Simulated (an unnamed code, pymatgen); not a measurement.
# Indexing a powder pattern

A single-phase powder gives the lines below with neutrons of λ = 1.5402 Å. Its formula is NbAl2Tl3.

Simulated with pymatgen: kinematic powder neutron diffraction, constant wavelength, bound coherent scattering lengths of natural elements, Lorentz factor 1/(sin² θ cos θ), nuclear scattering alone; no thermal factor. In this Laue class inequivalent planes fall at the same angle; a line is named by one strong member, which may differ between radiations. Listed are lines of intensity 1 or more between 10° and 65°.

```tsv
2θ (°)	I
23.284	1.8
25.213	34.2
30.316	100.0
37.428	46.4
38.850	12.5
40.917	76.0
45.786	8.1
48.670	10.3
49.129	1.6
51.763	38.5
55.047	15.4
56.648	22.8
57.693	38.3
63.063	4.8
```

Q: What are the crystal system, the lattice parameters and the possible space groups?

The lines index on hexagonal axes, where 1/d² = 4(h² + hk + k²)/(3a²) + l²/c². Least squares over the listed lines gives 4/(3a²) = 0.068666 and 1/c² = 0.011656 Å⁻².

```
2θ (°)  1/d² obs  hkl  1/d² calc
23.284   0.06866  100    0.06867
25.213   0.08032  101    0.08032
30.316   0.11529  102    0.11529
37.428   0.17358  103    0.17357
38.850   0.18650  004    0.18650
40.917   0.20600  110    0.20600
45.786   0.25517  104    0.25517
48.670   0.28632  021    0.28632
49.129   0.29141  005    0.29141
51.763   0.32129  022    0.32129
55.047   0.36008  015    0.36008
56.648   0.37958  203    0.37957
57.693   0.39250  114    0.39250
63.063   0.46116  204    0.46117
```

Cell: a = 4.4065 Å, c = 9.2623 Å; volume 155.8 Å³.

In the true structure no condition holds for general hkl: the lattice is primitive. The space group sets no further condition on zones or rows. Absences alone leave P3, P-3, P312, P321, P3m1, P31m, P-31m, P-3m1, P6, P-6, P6/m, P622, P6mm, P-6m2, P-62m and P6/mmm; intensities must choose among them.

In the model, 1 formula unit of NbAl2Tl3 fills the cell, 26.0 Å³ a site, density 8.10 g/cm³.

The pattern was computed from this structure, NbAl2Tl3, P-3m1 (no. 164):

| site | atom | x | y | z |
| --- | --- | --- | --- | --- |
| 1a | Tl | 0 | 0 | 0 |
| 2d | Tl | 2/3 | 1/3 | 0.2436 |
| 1b | Nb | 0 | 0 | 1/2 |
| 2d | Al | 2/3 | 1/3 | 0.6066 |

A made-up structure: cell and coordinates come from a PBE relaxation of a made-up starting structure.

Measured cost of the runs behind these results (NbAl2Tl3), all on 4 threads of Arm Neoverse V2, shared host:

| program | run | level | atoms | k-mesh | cutoff | wall time |
| --- | --- | --- | --- | --- | --- | --- |
| pymatgen | neutron powder pattern | – | – | – | – | 1.1 s |
| unnamed code | cell relaxation | PBE | 6 | 6×6×5 | 420 eV | 44 s |

[Logs are printed without paths, hosts, clocks, repeated set-up lines and the standing remarks that a program may print on its own settings, such as how far it seeks lower states.]

[A formula made up here can match a known compound.]
